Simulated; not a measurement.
# A AgCl/BaO heterostructure: alignment and tunnelling, part 3 of 5

Wanted: offsets, T(E) and decay with thickness for AgCl/BaO. The lead is AgCl rock salt(001) and the layer set into it BaO rock salt(001), on a common net of side 3.967 Å (+0.0 % and +0.2 % against typed lattice constants near PBE's). Layer spacings come from each crystal relaxed along the normal on that net, and the joins take the mean spacing. The first steps treat the bulk crystals alone. LDA has lattice constants of its own, so the true strain differs.

LDA DFT, plane waves, PAW files (the session's first sound run).

So far, slowest decay in the lead, at its filling level (Å⁻¹): step 6 (T(E) of the stack, stack AgCl 7 / BaO 1, barrier thickness …) 0.075.

**7. Transmission through the layer, stack AgCl 7 / BaO 3, barrier thickness 7.93 Å**

Level of this step: LDA DFT, plane waves, PAW files; ballistic transmission by layer matching, the first crystal as both leads.

System of this step: AgCl (7) / BaO (3). The cell holds 20 atoms: 7 Cl, 7 Ag, 3 O and 3 Ba. Cell: a = 3.967 Å, b = 3.967 Å, c = 25.863 Å, α = 90.0°, β = 90.0°, γ = 90.0°. Regions: 0: AgCl, 14 atoms (7 Cl and 7 Ag); 1: BaO, 6 atoms (3 O and 3 Ba). The structure's axis is c.

A thicker layer on the same net, with the same lead.

File input.yaml:

```yaml
crystal:
  lattice:
    - [3.967, 0.0, 0.0]
    - [0.0, 3.967, 0.0]
    - [0.0, 0.0, 25.8627176091]
  atoms:
    - { symbol: Cl, position: [0.0, 0.0, 0.0] }
    - { symbol: Ag, position: [0.5, 0.5, 0.0] }
    - { symbol: Cl, position: [0.5, 0.5, 0.0987489334] }
    - { symbol: Ag, position: [0.0, 0.0, 0.0987489334] }
    - { symbol: Cl, position: [0.0, 0.0, 0.1974978668] }
    - { symbol: Ag, position: [0.5, 0.5, 0.1974978668] }
    - { symbol: Cl, position: [0.5, 0.5, 0.2962468002] }
    - { symbol: Ag, position: [0.0, 0.0, 0.2962468002] }
    - { symbol: Cl, position: [0.0, 0.0, 0.3949957336] }
    - { symbol: Ag, position: [0.5, 0.5, 0.3949957336] }
    - { symbol: Cl, position: [0.5, 0.5, 0.493744667] }
    - { symbol: Ag, position: [0.0, 0.0, 0.493744667] }
    - { symbol: Cl, position: [0.0, 0.0, 0.5924936004] }
    - { symbol: Ag, position: [0.5, 0.5, 0.5924936004] }
    - { symbol: O, position: [0.5, 0.5, 0.6933276448] }
    - { symbol: Ba, position: [0.0, 0.0, 0.6933276448] }
    - { symbol: O, position: [0.0, 0.0, 0.7962468002] }
    - { symbol: Ba, position: [0.5, 0.5, 0.7962468002] }
    - { symbol: O, position: [0.5, 0.5, 0.8991659556] }
    - { symbol: Ba, position: [0.0, 0.0, 0.8991659556] }
kpoints:
  mp_grid: { grid: [6, 6, 1] }
scf:
  occupations: { method: fermi_dirac, width: 0.02585 }
  max_iter: 120
hamiltonian:
  xc: lda
output:
  eigenvalues: true
  transmission:
    leads: [[6, 8]]
    kpoints: [[0.0, 0.0], [0.0, 0.5]]
    e_range: [-1.71, 2.19]
    de: 0.05
  write_potential: true
  write_density: true
  volumetric_format: npy
  elf: true
```

On the command line:

```
$ dft run input.yaml --threads 8 --pin off --max-ram 20480MiB --backend cpu --events-out ev --progress --plain --runs-dir out
```

Numbers of over 12 decimals in the logs are rounded to 6 here.

Log:

```text
[...]
Crystal: 20 atoms, lattice volume = 407.004 Å³
Basis set: ecut = 420 eV, 7991 PW (Γ)
Bands: 138, of which v1, the nominal top of the filled ones, is band 115 counted from 1 (114 counted from 0)
Symmetry: 16 space group operations
[...]
k-points: 10 of 36
[...]
SCF iter   1: F=—  HF=-78532.133262 eV  |F-HF|=—  |Δ(HF+E_count)|=         —  Δρ=1.33e-2  dr2=7.53e-1  ethr=1.77e-3  ⟨swp⟩=6.4  Hψ=5426  notcnv=0  defer=40
[...]
SCF iter   9: F=-78531.940943 eV  HF=-78531.940943 eV  |F-HF|=1.84e-8  |Δ(HF+E_count)|=   8.87e-8  Δρ=2.96e-6  dr2=3.27e-8  ethr=4.35e-11  ⟨swp⟩=13.0  Hψ=6432  notcnv=0
SCF 1 converged in 9 iterations: F = -78531.940943 eV  dr2 = 3.27e-8
[...]
transmission: 17 of 72 steps passed
transmission: 30 of 72 steps passed
[...]
transmission: 72 of 72 steps passed
SCF converged after 9 iterations
Free energy (F): -78531.940943 eV
[...]
Internal energy: -78531.940943 eV  (E = F + TS)
E sigma→0 (E₀):  -78531.940943 eV
Entropy (-TS):   -0.000000 eV (-0.000 meV/atom)
Fermi energy:    9.270608 eV
[...]
--- Band table (eV; the first three rows and the last of 10) ---
  k-point 0: bands = [... 111 lower, 8.4476, 8.4476, 8.5595, 8.5595, 9.5953, 10.4372, 10.6317, 10.9702, ... 19 higher]
  k-point 1: bands = [... 111 lower, 8.1938, 8.1968, 8.3103, 8.3833, 10.2760, 10.8491, 11.1200, 11.5078, ... 19 higher]
  k-point 2: bands = [... 111 lower, 8.2916, 8.3514, 8.4361, 8.7197, 11.7151, 11.8771, 12.0576, 12.3655, ... 19 higher]
  k-point 9: bands = [... 111 lower, 8.5940, 8.5940, 8.7359, 8.7359, 10.7890, 10.9879, 11.3041, 11.6343, ... 19 higher]
--- Transmission ---
  basis      : 137 plane waves across, 36 finite elements along
  points     : 2, as listed
[...]
channels       : 0.000000e0 a spin
[...]
slowest decay  : 0.0521 /Å at (0.0000, 0.0000)
  junction   : crystal 0 to crystal 0, 8.24 to 31.55 Å
    transmission   : 0.000000e0 a spin
[...]
```

Wall time 11 s (8 threads of Arm Neoverse V2, shared host); peak memory 2.3 GiB.

Numbers from this step:

| Item | Value |
| --- | --- |
| free energy | -78531.9409 eV |
| Fermi energy | 9.271 eV |
| potential step in the lower lead | 3.4 meV |

One spin. Table of transmission, mean over the listed wavevectors by energy, zero at the Fermi level:

| energy (eV) | transmission, mean over the listed wavevectors |
| --- | --- |
| -1.71 | 0.254 |
| -1.61 | 0.310 |
| -1.51 | 0.390 |
| -1.41 | 0.497 |
| -1.31 | 0.625 |
| -1.16 | 0.773 |
| -1.11 | 0.786 |
| -1.06 | 0.778 |
| -0.96 | 0.727 |
| -0.86 | 0.672 |
| -0.76 | 0.634 |
| -0.66 | 0.607 |
| -0.56 | 0.574 |
| -0.46 | 0.499 |
| -0.36 | 0 |
| -0.21 | 0 |
| -0.11 | 0 |
| -0.01 | 0 |
| 0.09 | 0.00427 |
| 0.19 | 0.0127 |
| 0.29 | 0.0213 |
| 0.39 | 0.0303 |
| 0.49 | 0.0400 |
| 0.59 | 0.0507 |
| 0.69 | 0.0627 |
| 0.84 | 0.0840 |
| 0.94 | 0.101 |
| 1.04 | 0.122 |
| 1.14 | 0.149 |
| 1.24 | 0.186 |
| 1.29 | 0.219 |
| 1.34 | 0.202 |
| 1.44 | 0.157 |
| 1.54 | 0.128 |
| 1.64 | 0.106 |
| 1.79 | 0.0818 |
| 1.89 | 0.0692 |
| 1.99 | 0.0590 |
| 2.09 | 0.0507 |
| 2.19 | 0.0438 |

ELF in the ca plane at fractional y = 0.000, with atoms of Cl and Ag and Ba and O within 0.2 Å of it. It is the smooth field of the valence electrons, not physical close to the nuclei.

Values, 6 rows by 16 columns, each cell a mean:
```
0.77 0.31 0.59 0.31 0.70 0.76 0.36 0.56 0.37 0.62 0.75 0.44 0.51 0.45 0.54 0.75
0.57 0.13 0.23 0.13 0.43 0.63 0.16 0.21 0.15 0.35 0.65 0.22 0.19 0.17 0.27 0.65
0.07 0.03 0.05 0.03 0.05 0.08 0.03 0.05 0.04 0.04 0.09 0.03 0.04 0.04 0.03 0.09
0.16 0.04 0.07 0.05 0.11 0.19 0.05 0.07 0.05 0.09 0.20 0.06 0.07 0.06 0.07 0.20
0.72 0.19 0.33 0.18 0.56 0.77 0.23 0.31 0.21 0.47 0.78 0.30 0.28 0.25 0.38 0.78
0.70 0.35 0.68 0.35 0.71 0.65 0.39 0.64 0.43 0.64 0.63 0.47 0.58 0.51 0.56 0.63
```
Columns run along c (16.0 Å, from fractional 0.00 to 0.62 of the cell), rows up along a (4.0 Å). Atoms in or near the plane, at fractional coordinates: Cl at (0.00, 0.00), Ag at (0.10, 0.00), Cl at (0.20, 0.00), Ag at (0.30, 0.00), Cl at (0.39, 0.00), Ag at (0.49, 0.00), Cl at (0.59, 0.00).

Electrostatic potential energy in the ca plane at fractional y = 0.000, with atoms of Cl and Ag and Ba and O within 0.2 Å of it. With pseudopotentials it is smooth inside the atoms' cores, unlike the true potential.

Ten even steps from '0' (-43 eV) to '9' (14 eV), each cell a mean:
```
01698422358850016985212588510158853225896100
46899754579985468997545799854589975457998645
99999988899999999999888999999999998889999999
99999999999999999999999999999999999999999999
99999999999999999999999999999999999999999999
99999999999999999999999999999999999999999999
99999999999999999999999999999999999999999999
78999876789998789998767899987899987678999878
13798533469962137986334689721279964336897312
00687421258840005884212588500048852124885000
```
Columns run along c (16.0 Å, from fractional 0.00 to 0.62 of the cell; values clipped at the 3rd and 97th percentile), rows up along a (4.0 Å). Atoms in or near the plane, at fractional coordinates: Cl at (0.00, 0.00), Ag at (0.10, 0.00), Cl at (0.20, 0.00), Ag at (0.30, 0.00), Cl at (0.39, 0.00), Ag at (0.49, 0.00), Cl at (0.59, 0.00).

Valence density in the ca plane at fractional y = 0.000, with atoms of Cl and Ag and Ba and O within 0.2 Å of it. It is the smooth field of the valence electrons, not physical close to the nuclei.

Values in e/Å³, 6 rows by 16 columns, each cell a mean:
```
 1  1  8  2  1  1  0  7  3  1  1  0  6  4  1  1
 0  0  1  0  0  0  0  0  0  0  0  0  0  0  0  0
 0  0  0  0  0  0  0  0  0  0  0  0  0  0  0  0
 0  0  0  0  0  0  0  0  0  0  0  0  0  0  0  0
 1  0  2  0  0  1  0  1  1  0  1  0  1  1  0  1
 1  1 12  3  1  1  1 10  4  1  1  1  8  6  1  1
```
Columns run along c (16.0 Å, from fractional 0.00 to 0.62 of the cell), rows up along a (4.0 Å). Atoms in or near the plane, at fractional coordinates: Cl at (0.00, 0.00), Ag at (0.10, 0.00), Cl at (0.20, 0.00), Ag at (0.30, 0.00), Cl at (0.39, 0.00), Ag at (0.49, 0.00), Cl at (0.59, 0.00).

At the listed wavevectors the lead's channels close after -0.41 eV and open again at +0.04 eV (grid energies). At +0.24 eV, 0.2 eV over the upper of these grid energies, the mean transmission is 0.017, and at -0.61 eV it is 0.59. In the worse lead the potential repeats within 3.4 meV, which the program lets pass.

**8. Transmission through the layer, stack AgCl 7 / BaO 4, barrier thickness 10.59 Å**

System of this step: AgCl (7) / BaO (4). The cell holds 22 atoms: 7 Cl, 7 Ag, 4 O and 4 Ba. Cell: a = 3.967 Å, b = 3.967 Å, c = 28.662 Å, α = 86.0°, β = 86.0°, γ = 90.0°. Regions: 0: AgCl, 14 atoms (7 Cl and 7 Ag); 1: BaO, 8 atoms (4 O and 4 Ba). The structure's axis is c.

A thicker layer on the same net, with the same lead.

File input.yaml:

```yaml
crystal:
  lattice:
    - [3.967, 0.0, 0.0]
    - [0.0, 3.967, 0.0]
    - [1.9835, 1.9835, 28.524486662]
  atoms:
    - { symbol: Cl, position: [0.0, 0.0, 0.0] }
    - { symbol: Ag, position: [0.5, 0.5, 0.0] }
    - { symbol: Cl, position: [0.4552329231, 0.4552329231, 0.0895341539] }
    - { symbol: Ag, position: [-0.0447670769, -0.0447670769, 0.0895341539] }
    - { symbol: Cl, position: [-0.0895341539, -0.0895341539, 0.1790683078] }
    - { symbol: Ag, position: [0.4104658461, 0.4104658461, 0.1790683078] }
    - { symbol: Cl, position: [0.3656987692, 0.3656987692, 0.2686024617] }
    - { symbol: Ag, position: [-0.1343012308, -0.1343012308, 0.2686024617] }
    - { symbol: Cl, position: [-0.1790683078, -0.1790683078, 0.3581366156] }
    - { symbol: Ag, position: [0.3209316922, 0.3209316922, 0.3581366156] }
    - { symbol: Cl, position: [0.2761646153, 0.2761646153, 0.4476707695] }
    - { symbol: Ag, position: [-0.2238353847, -0.2238353847, 0.4476707695] }
    - { symbol: Cl, position: [-0.2686024617, -0.2686024617, 0.5372049234] }
    - { symbol: Ag, position: [0.2313975383, 0.2313975383, 0.5372049234] }
    - { symbol: O, position: [0.1856851922, 0.1856851922, 0.6286296157] }
    - { symbol: Ba, position: [-0.3143148078, -0.3143148078, 0.6286296157] }
    - { symbol: O, position: [-0.3609724232, -0.3609724232, 0.7219448464] }
    - { symbol: Ba, position: [0.1390275768, 0.1390275768, 0.7219448464] }
    - { symbol: O, position: [0.0923699615, 0.0923699615, 0.815260077] }
    - { symbol: Ba, position: [-0.4076300385, -0.4076300385, 0.815260077] }
    - { symbol: O, position: [-0.4542876539, -0.4542876539, 0.9085753077] }
    - { symbol: Ba, position: [0.0457123461, 0.0457123461, 0.9085753077] }
kpoints:
  mp_grid: { grid: [6, 6, 1] }
scf:
  occupations: { method: fermi_dirac, width: 0.02585 }
  max_iter: 120
hamiltonian:
  xc: lda
output:
  eigenvalues: true
  transmission:
    leads: [[6, 8]]
    kpoints: [[0.0, 0.0], [0.0, 0.5]]
    e_range: [-1.71, 2.19]
    de: 0.05
  write_potential: true
  write_density: true
  volumetric_format: npy
```

Log:

```text
[...]
k-point 12: bands = [... 119 lower, 8.6169, 8.6169, 8.6730, 8.6731, 10.7847, 10.9618, 11.2058, 11.2841, ... 21 higher]
--- Transmission ---
  basis      : 137 plane waves across, 41 finite elements along
  points     : 2, as listed
[...]
channels       : 0.000000e0 a spin
[...]
slowest decay  : 0.0595 /Å at (0.0000, 0.0000)
  junction   : crystal 0 to crystal 0, 8.24 to 34.21 Å
    transmission   : 0.000000e0 a spin
[...]
[key lines of the parts left out:]
SCF converged after 9 iterations
Free energy (F): -84869.508061 eV
Fermi energy:    9.221089 eV
```

Wall time 14 s (8 threads); peak memory 2.8 GiB; 1.7 min of CPU time.

One spin. Transmission, mean over the listed wavevectors against energy, zero at the Fermi level:

| energy (eV) | transmission, mean over the listed wavevectors |
| --- | --- |
| -1.71 | 0.312 |
| -1.56 | 0.630 |
| -1.46 | 0.891 |
| -1.36 | 0.998 |
| -1.31 | 0.962 |
| -1.16 | 0.703 |
| -1.06 | 0.550 |
| -0.91 | 0.404 |
| -0.76 | 0.326 |
| -0.61 | 0.287 |
| -0.51 | 0.273 |
| -0.36 | 0 |
| -0.21 | 0 |
| -0.11 | 0 |
| -0.01 | 0 |
| 0.04 | 0 |
| 0.19 | 0.00253 |
| 0.29 | 0.00416 |
| 0.44 | 0.00635 |
| 0.59 | 0.00831 |
| 0.69 | 0.00949 |
| 0.84 | 0.0110 |
| 0.99 | 0.0121 |
| 1.09 | 0.0122 |
| 1.24 | 0.0101 |
| 1.39 | 0.00761 |
| 1.54 | 0.00841 |
| 1.64 | 0.00821 |
| 1.79 | 0.00770 |
| 1.94 | 0.00720 |
| 2.04 | 0.00692 |
| 2.19 | 0.00662 |

At the listed wavevectors the lead's channels close after -0.41 eV and open again at +0.09 eV (grid energies). At +0.29 eV, 0.2 eV over the upper of these grid energies, the mean transmission is 0.0042, and at -0.61 eV it is 0.29. In the worse lead the potential repeats within 3.3 meV, which the program lets pass.

**9. T(E) of the stack, stack AgCl 7 / BaO 6, barrier thickness 15.92 Å**

System of this step: AgCl (7) / BaO (6). The cell holds 26 atoms: 7 Cl, 7 Ag, 6 O and 6 Ba. Its edges and angles: a = 3.967 Å, b = 3.967 Å, c = 33.964 Å, α = 86.7°, β = 86.7°, γ = 90.0°. Regions: 0: AgCl, 14 atoms (7 Cl and 7 Ag); 1: BaO, 12 atoms (6 O and 6 Ba). The structure's axis is c.

A thicker layer on the same net, with the same lead.

File input.yaml:

```yaml
crystal:
  lattice:
    - [3.967, 0.0, 0.0]
    - [0.0, 3.967, 0.0]
    - [1.9835, 1.9835, 33.8480247677]
  atoms:
    - { symbol: Cl, position: [0.0, 0.0, 0.0] }
    - { symbol: Ag, position: [0.5, 0.5, 0.0] }
    - { symbol: Cl, position: [0.4622737841, 0.4622737841, 0.0754524317] }
    - { symbol: Ag, position: [-0.0377262159, -0.0377262159, 0.0754524317] }
    - { symbol: Cl, position: [-0.0754524317, -0.0754524317, 0.1509048635] }
    - { symbol: Ag, position: [0.4245475683, 0.4245475683, 0.1509048635] }
    - { symbol: Cl, position: [0.3868213524, 0.3868213524, 0.2263572952] }
    - { symbol: Ag, position: [-0.1131786476, -0.1131786476, 0.2263572952] }
    - { symbol: Cl, position: [-0.1509048635, -0.1509048635, 0.301809727] }
    - { symbol: Ag, position: [0.3490951365, 0.3490951365, 0.301809727] }
    - { symbol: Cl, position: [0.3113689206, 0.3113689206, 0.3772621587] }
    - { symbol: Ag, position: [-0.1886310794, -0.1886310794, 0.3772621587] }
    - { symbol: Cl, position: [-0.2263572952, -0.2263572952, 0.4527145905] }
    - { symbol: Ag, position: [0.2736427048, 0.2736427048, 0.4527145905] }
    - { symbol: O, position: [0.2351198894, 0.2351198894, 0.5297602212] }
    - { symbol: Ba, position: [-0.2648801106, -0.2648801106, 0.5297602212] }
    - { symbol: O, position: [-0.3041995254, -0.3041995254, 0.6083990508] }
    - { symbol: Ba, position: [0.1958004746, 0.1958004746, 0.6083990508] }
    - { symbol: O, position: [0.1564810598, 0.1564810598, 0.6870378804] }
    - { symbol: Ba, position: [-0.3435189402, -0.3435189402, 0.6870378804] }
    - { symbol: O, position: [-0.382838355, -0.382838355, 0.7656767101] }
    - { symbol: Ba, position: [0.117161645, 0.117161645, 0.7656767101] }
    - { symbol: O, position: [0.0778422302, 0.0778422302, 0.8443155397] }
    - { symbol: Ba, position: [-0.4221577698, -0.4221577698, 0.8443155397] }
    - { symbol: O, position: [-0.4614771847, -0.4614771847, 0.9229543693] }
    - { symbol: Ba, position: [0.0385228153, 0.0385228153, 0.9229543693] }
kpoints:
  mp_grid: { grid: [6, 6, 1] }
scf:
  occupations: { method: fermi_dirac, width: 0.02585 }
  max_iter: 120
hamiltonian:
  xc: lda
output:
  eigenvalues: true
  dos: { projected: true, e_range: [-5, 7], de: 0.05 }
  transmission:
    leads: [[6, 8]]
    kpoints: [[0.0, 0.0], [0.0, 0.5]]
    e_range: [-1.71, 2.19]
    de: 0.05
  write_potential: true
  write_density: true
  volumetric_format: npy
checkpoint:
  write: b6.run
  compress: false
  write_wavefunctions: false
```

Log:

```text
[...]
Crystal: 26 atoms, lattice volume = 532.669 Å³
Basis set: ecut = 420 eV, 10429 PW (Γ)
Bands: 167, of which v1, the nominal top of the filled ones, is band 139 counted from 1 (138 counted from 0)
Symmetry: 4 space group operations
k-points: 13 of 36
[...]
k-point 12: bands = [... 135 lower, 8.5839, 8.5839, 8.6090, 8.6091, 10.7299, 10.9072, 10.9329, 10.9329, ... 24 higher]
--- Transmission ---
  basis      : 137 plane waves across, 46 finite elements along
  points     : 2, as listed
[...]
channels       : 0.000000e0 a spin
[...]
slowest decay  : 0.0572 /Å at (0.0000, 0.0000)
  junction   : crystal 0 to crystal 0, 8.24 to 39.53 Å
    transmission   : 0.000000e0 a spin
[...]
[key lines of the parts left out:]
SCF converged after 10 iterations
Free energy (F): -97544.633794 eV
Fermi energy:    9.171691 eV
```

Elapsed: 21 s, on 8 threads; peak memory 3.7 GiB.

At the listed wavevectors the lead's channels close after -0.41 eV and open again at +0.09 eV (grid energies). At +0.29 eV, 0.2 eV over the upper of these grid energies, the mean transmission is 3.7e-4, and at -0.61 eV it is 0.14. In the worse lead the potential repeats within 3.2 meV, which the program lets pass.

**10. Comparing the runs**

Times are for 8 threads of Arm Neoverse V2, shared host. Results by setting:

| no. | barrier thickness (Å) | potential step in the lower lead (meV) | time | memory (GiB) |
| --- | --- | --- | --- | --- |
| 1 | 2.61 | 3.2 | 8.3 s | 1.7 |
| 2 | 7.93 | 3.4 | 11 s | 2.3 |
| 3 | 10.59 | 3.3 | 14 s | 2.8 |
| 4 | 15.92 | 3.2 | 21 s | 3.7 |

The runs together. Transmission, mean over the listed wavevectors against energy, zero at the Fermi level:

| energy (eV) | 2.61 | 7.93 | 10.59 | 15.92 |
| --- | --- | --- | --- | --- |
| -1.610 | 0.651 | 0.310 | 0.503 | 0.502 |
| -1.560 | 0.736 | 0.347 | 0.630 | 0.418 |
| -1.410 | 0.580 | 0.497 | 0.975 | 0.357 |
| -1.360 | 0.587 | 0.559 | 0.998 | 0.376 |
| -1.210 | 0.590 | 0.739 | 0.794 | 0.565 |
| -1.110 | 0.586 | 0.786 | 0.621 | 0.835 |
| -1.010 | 0.617 | 0.756 | 0.492 | 0.983 |
| -0.910 | 0.710 | 0.698 | 0.404 | 0.680 |
| -0.810 | 0.549 | 0.651 | 0.346 | 0.372 |
| -0.610 | 0.482 | 0.593 | 0.287 | 0.138 |
| -0.410 | 0.277 | 0.370 | 0.243 | 0.0602 |
| -0.210 | 0 | 0 | 0 | 0 |
| -0.010 | 0 | 0 | 0 | 0 |
| 0.190 | 0.366 | 0.0127 | 0.00253 | 2.4e-4 |
| 0.390 | 0.490 | 0.0303 | 0.00565 | 4.8e-4 |
| 0.490 | 0.500 | 0.0400 | 0.00703 | 5.6e-4 |
| 0.590 | 0.497 | 0.0507 | 0.00831 | 6.4e-4 |
| 0.790 | 0.469 | 0.0763 | 0.0106 | 7.9e-4 |
| 0.990 | 0.415 | 0.111 | 0.0121 | 9.1e-4 |
| 1.190 | 0.331 | 0.166 | 0.0113 | 9.3e-4 |
| 1.290 | 0.265 | 0.219 | 0.00763 | 7.5e-4 |
| 1.390 | 0.318 | 0.176 | 0.00761 | 5.5e-4 |
| 1.590 | 0.488 | 0.117 | 0.00834 | 5.4e-4 |
| 1.790 | 0.547 | 0.0818 | 0.00770 | 5.3e-4 |
| 1.990 | 0.575 | 0.0590 | 0.00705 | 5.4e-4 |

**11. Band offsets**

This step: Band offsets by the line-up of averaged potentials, LDA DFT, plane waves, PAW files.

The middles of both crystals in the thickest stack are taken as bulk-like. The averaged potential there ties each bulk run's band edges to one scale.

File align.yaml:

```yaml
offset:
  left: { bulk: { run: AgCl.run }, window: [5.773, 10.881], period: 2.5539 }
  right: { bulk: { run: BaO.run }, window: [22.571, 27.877], period: 2.6618 }
  interface: { run: b6.run, axis: 3 }
```

On the command line:

```
$ dft align-bands align.yaml -- --threads 8 --pin off
```

Log:

```text
valence offset +0.129 eV, conduction offset +1.211 eV (right less left)
  left: levels by lda on the potential of lda; from 5.77 to 10.88 Å its average varies by 0.0036 eV and climbs by +0.0035; the bulk's density to 0.00 %
  right: levels by lda on the potential of lda; from 22.57 to 27.88 Å its average varies by 0.0205 eV and climbs by +0.0123; the bulk's density to 0.00 %
  line-up -0.8671 eV
```

Run time: 0.06 s. Hardware: 8 threads.

Numbers from this step:

```yaml
valence_band_offset: 0.1293 eV
conduction_band_offset: 1.211 eV
line_up_of_the_mean_potentials: -0.8671 eV
climb_of_the_potential_across_the_left_window: 0.003549 eV
climb_of_the_potential_across_the_right_window: 0.01229 eV
```

The valence offset is +0.13 eV. Inside the windows the averaged potential varies by 0.021 eV at most, within the program's limit of 0.03 eV. By hand: the valence edge lies +2.813 eV from the mean potential in the first crystal and +3.809 eV in the second, and the means differ by -0.867 eV across the join, so the offset is (+3.809) − (+2.813) + (-0.867) = +0.129 eV.

**12. The alignment as a diagram**

This step: Band alignment, LDA DFT, plane waves, PAW files.

No new run: the edges on one scale.

The band alignment (eV, zero at the valence edge of the left side):

|  | conduction bottom | valence top |
| --- | --- | --- |
| AgCl (LDA) | 0.42 | 0.00 |
| BaO (LDA) | 1.63 | 0.13 |

[end of part 3 of 5]

[Logs are printed without paths, hosts, clocks, repeated set-up lines and the standing remarks that a program may print on its own settings, such as how far it seeks lower states.]

[Hosts, paths, dates, database ids (printed as entryN), source tags and the programs' standing remarks are cut or masked in the printed files.]
